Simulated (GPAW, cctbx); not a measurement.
# How far are the atoms of (PbSe)2(SnSe)2 from free atoms?

Question: by how much does bonding change the X-ray structure factors of (PbSe)2(SnSe)2, how firmly does DFT give the change, and what does a routine refinement make of it?

The cell is a (PbSe)2(SnSe)2 superlattice along [001] of the rock-salt type, started at the mean lattice constant and relaxed freely, with no substrate. All numbers below are calculated.

## Step 1: Relax the structure

The density hangs on the geometry, so cell and atoms are relaxed first, with the symmetry held. The cutoff is set higher than for the density because stress converges slowly with plane waves.

Settings: GPAW 26.7.0, PBE, 570 eV, 5×5×2 k-points (along the axes of the calculation cell), Fermi–Dirac width 0.05 eV, BFGS to 0.03 eV/Å.

```text
cell
1.0
     4.341635636    0.000000000    0.000000000
     0.000000000    4.341635636    0.000000000
     0.000000000    0.000000000   12.280000000
Pb Se Sn
2 4 2
Direct
0.500000000 0.000000000 0.875000000
0.000000000 0.500000000 0.125000000
0.000000000 0.500000000 0.875000000
0.500000000 0.000000000 0.125000000
0.000000000 0.500000000 0.375000000
0.500000000 0.000000000 0.625000000
0.500000000 0.000000000 0.375000000
0.000000000 0.500000000 0.625000000
```

```console
$ OMP_NUM_THREADS=1 mpirun -n 4 gpaw python run.py > gpaw.log
```

```text
BFGS:    0      -33.586496        0.170004
BFGS:    1      -33.588290        0.159937
BFGS:    2      -33.602448        0.061407
BFGS:    3      -33.602648        0.056383
BFGS:    4      -33.603257        0.035956
BFGS:    5      -33.603731        0.014948
cell  4.3307 4.3307 12.3132  90.00 90.00 90.00
volume 230.928 A^3, largest force 0.015 eV/A, largest stress 0.07 GPa
```

After 5 steps the volume has changed by -0.2 % and the energy by -0.017 eV; the largest stress left is 0.07 GPa. It took 57 s on 4 cores of AMD EPYC 9R45 96-Core Processor (Zen 5) (shared host), peak memory 1.4 GiB.

Relaxed structure: P4/nmm (no. 129, origin choice 1), a = 4.3307 Å, b = 4.3307 Å, c = 12.3132 Å, α = 90.00°, β = 90.00°, γ = 90.00°.

| atom | mult. | x | y | z |
| --- | --- | --- | --- | --- |
| Pb1 | 2 | 1/2 | 0 | 0.8740 |
| Sn1 | 2 | 1/2 | 0 | 0.3762 |
| Se1 | 2 | 0 | 1/2 | 0.8717 |
| Se2 | 2 | 0 | 1/2 | 0.3781 |

## Step 2: The all-electron density

X-rays see the whole electron density, so the PAW density is rebuilt with its core regions. Subtracting spherical free atoms from the same code cancels the cores and leaves the deformation density Δρ, the part due to bonding.

Settings: PBE, 450 eV, 6×6×2 k-points (along the axes of the calculation cell), Fermi–Dirac width 0.05 eV; primitive cell of 8 atoms.

```console
$ OMP_NUM_THREADS=1 mpirun -n 4 gpaw python run.py > gpaw.log
```

```text
|iter:   1|       0s |  -34.308594 | -0.08 |       |
|iter:   2|       1s |  -34.111588 | -1.68 | -1.25 |
|iter:   3|       2s |  -33.447828 | -1.41 | -1.30 |
...
|iter:   8|       8s |  -33.456498c| -5.51 | -3.61 |
|iter:   9|       9s |  -33.456500c| -6.96 | -4.21c|
|iter:  10|       9s |  -33.456500c| -7.49c| -4.70c|
```

```text
grid (48, 48, 126)  electrons 400.000  moved by bonding 1.444 e
deformation density beyond 0.5 A of the nuclei: max 0.048, min -0.032 e/A^3
atom        x       y       z   Voronoi charge  moment
Pb1    0.5000  0.0000  0.8740      0.298       0.00
Pb2    0.0000  0.5000  0.1260      0.298       0.00
Sn3    0.5000  0.0000  0.3762      0.261       0.00
Sn4    0.0000  0.5000  0.6238      0.261       0.00
Se5    0.0000  0.5000  0.8717     -0.296       0.00
Se6    0.5000  0.0000  0.1283     -0.296       0.00
Se7    0.0000  0.5000  0.3781     -0.263       0.00
Se8    0.5000  0.0000  0.6219     -0.263       0.00
mean inner potential of superposed free atoms 15.957 V
total magnetic moment 0.000 muB
```

Deformation density in a plane through the shortest contact of the Sn atom at the origin, in 0.01 e/Å³ (clipped at ±99); x from -1.6 to 4.6 Å, y from 2.4 down to -2.4 Å:

```text
  0   2   2   1   0   1   2   2   0  -2  -1   1   0  -2  -1   1
 -1   1   2   3   4   3   2   0  -1  -2  -1   0  -1  -2  -1   0
 -1   0   1   3   3   2   0   0  -1   0   1   3   2   0  -1   0
  0  -1  -1   0   1   0  -1  -1   0   1   3   4   3   2   0  -1
  1  -1  -2  -1   0  -2  -2  -1   1   2   2   2   2   2   1   0
  2   0  -1   0   .   1  -2   1   3   3  -1   .  -1   2   3   1
  3   0   0   .   .   2  -1   1   4   4  -1   .   .   2   4   2
  2   0  -1   0   .   1  -2   1   3   3  -1   .  -1   2   3   1
  1  -1  -2  -1   0  -2  -2  -1   1   2   2   2   2   2   1   0
  0  -1  -1   0   1   0  -1  -1   0   1   3   4   3   2   0  -1
 -1   0   1   3   3   2   0   0  -1   0   1   3   2   0  -1   0
 -1   1   2   3   4   3   2   0  -1  -2  -1   0  -1  -2  -1   0
  0   2   2   1   0   1   2   2   0  -2  -1   1   0  -2  -1   1
```

Atoms in or within 0.15 Å of the plane: Sn (0.0, 0.0), Se (3.0, 0.0) Å. Dots mark points within about 0.45 Å of a nucleus; large values next to them are atomic features.

Se gains most (-0.28 e) and Pb loses most (+0.30 e), in averages over each element's sites; Se is the most electronegative element, but the order of the others doesn't follow electronegativity. Such charges fall far short of formal ones, since overlapping free atoms already put density on their neighbours. Along the shortest contact from the Sn atom at the map's origin, Sn–Se at 3.03 Å, Δρ is +0.03 e/Å³ at the midpoint and highest, +0.05, 1.93 Å from Sn (points within 0.5 Å of a nucleus left out): little piles up between the atoms. At the midpoints of other shortest contacts it is +0.03 (Pb–Se, 3.06 Å) e/Å³. Point values carry grid noise of about 0.01 e/Å³. The run needed 10 iterations, 17 s.

## Step 3: From the density to structure factors

The Fourier components of Δρ, added to those of the free atoms, give the static X-ray structure factors; the Mott–Bethe relation turns them into the Fourier components V of the potential that fast electrons feel.

```text
static structure factors of the conventional cell: F in electrons, V (Mott-Bethe) in volts
   h  k  l      d  |F| table  |F| free   |F| DFT   change   |V| free  |V| DFT  change %
   0  0  1 12.3132    41.955    41.909    41.903   -0.006     0.523    0.541      3.3
   0  0  2  6.1566     0.712     0.709     0.711    0.001     0.008    0.007        -
   0  0  3  4.1044    52.254    52.130    52.167    0.037     0.876    0.863     -1.4
   1  0  1  4.0854    43.033    42.910    42.865   -0.045     0.537    0.551      2.8
   1  0  2  3.5421   118.186   118.064   117.332   -0.732     2.496    2.679      7.3
   0  0  4  3.0783   344.285   344.291   344.726    0.435    10.376   10.295     -0.8
   1  1  0  3.0623   344.342   344.350   344.748    0.398    10.358   10.284     -0.7
   1  0  3  2.9790    44.068    43.999    44.012    0.013     0.606    0.604     -0.4
   1  1  1  2.9717    39.666    39.592    39.617    0.024     0.437    0.432     -1.0
   1  1  2  2.7418     0.671     0.670     0.673    0.003     0.008    0.007        -
   1  0  4  2.5090     0.757     0.755     0.756    0.001     0.004    0.004        -
   0  0  5  2.4626    28.478    28.438    28.495    0.057     0.113    0.106     -6.0
   1  1  3  2.4544    48.839    48.806    48.834    0.028     0.711    0.707     -0.5
   1  1  4  2.1710   313.830   313.793   313.628   -0.165     8.014    8.029      0.2
```

The largest X-ray change is -0.73 e on 102, 0.6 % of |F|. For electrons V goes as (Z − F)/g², so a change of F counts against Z − F, which is small at low angle and wherever the atoms' terms cancel: |V| of 102 moves by +7.3 % (2.50 to 2.68 V) against -0.6 % in |F|. The tabulated Hartree–Fock atoms differ from the free DFT atoms by up to 0.12 e, so the choice of reference atom matters too.

## Step 4: Which functional?

The same geometry is run with other functionals, to see whether the bonding signal is larger than the spread between approximations. Free atoms are LDA for LDA and PBE otherwise; meta-GGAs and hybrids keep PBE cores. Any other changed setting is in the row's label.

| run | ΔF 102 (e) | ΔF 004 (e) | ΔF 110 (e) | q(Se) (e) | moved (e) | time |
| --- | --- | --- | --- | --- | --- | --- |
| PBE | -0.732 | +0.435 | +0.398 | -0.279 | 1.444 | 17 s |
| LDA | -0.685 | +0.352 | +0.316 | -0.259 | 1.336 | 17 s |
| r2SCAN | -0.842 | +0.541 | +0.502 | -0.324 | 1.693 | 48 s |

At the base's settings ΔF(102) spans -0.842 to -0.685 e, a spread of 21 % of the PBE value; over the three listed reflections the spread is at most 47 %, so the sign holds and the size hangs on the functional. Times are from shared hosts.

## Step 5: Refining ordinary atoms against data with bonding

Routine crystallography fits spherical atoms. To see the bias, intensities are simulated from tabulated atoms plus the DFT change ΔF, so that bonding alone can misfit (7664 reflections of the full sphere, merged to the counts below, to 0.5 Å, 0.5 % proportional noise plus counting noise, assumed isotropic U as listed, Δρ smeared by the mean U) and refined with cctbx over different ranges.

| range | data | R1 | GooF | U Pb1 (true 0.0052) | U Sn1 (true 0.0063) | U Se1 (true 0.0073) | U Se2 (true 0.0073) | largest shift (Å) | Δρ max, min (e/Å³) |
| --- | --- | --- | --- | --- | --- | --- | --- | --- | --- |
| all data | 640 | 0.0042 | 0.94 | 0.0052 | 0.0063 | 0.0073 | 0.0073 | 0.0001 | 0.44, -0.61 |
| low resolution, d > 0.84 | 160 | 0.0027 | 0.86 | 0.0052 | 0.0063 | 0.0073 | 0.0072 | 0.0002 | 0.18, -0.15 |
| high order, d < 0.75 | 427 | 0.0052 | 0.96 | 0.0052 | 0.0063 | 0.0073 | 0.0073 | 0.0002 | 0.34, -0.43 |
| occupancies free, d > 0.7 | 259 | 0.0030 | 0.88 | 0.0052 | 0.0063 | 0.0073 | 0.0074 | 0.0006 | 0.30, -0.28 |

With all data GooF is 0.94, so at this noise the bonding hardly shows; the top residual peak lies 1.46 Å from Pb and 1.67 Å from Se, between them. No U is off by more than 3 s.u. at low resolution. With Pb1 held at 1 and the scale free, the other occupancies refine to Sn1 0.999(0.001), Se1 1.000(0.001) and Se2 1.003(0.001), within three s.u. of full.

## Step 6: Answer

Bonding moves 1.44 e in the primitive cell of (PbSe)2(SnSe)2 and changes the structure factors of the conventional cell in the table above by at most 0.73 e (102, 0.6 %). The shortest bond, Sn–Se, has Δρ = +0.03 e/Å³ at its midpoint. At the base's settings ΔF(102) spans -0.842 to -0.685 e, a spread of 21 % of the PBE value; over the three listed reflections the spread is at most 47 %, so the sign holds and the size hangs on the functional. With all data GooF is 0.94, so at this noise the bonding hardly shows. Limits: static density, frozen cores, no spin–orbit coupling.

[Outputs are excerpts: Python notices, other lines and further rows are left out; steps that failed or that the build refused (PBEsol, TPSS) are not shown.]

[Logs are printed without paths, hosts, clocks, repeated set-up lines and the standing remarks that a program may print on its own settings, such as how far it seeks lower states.]
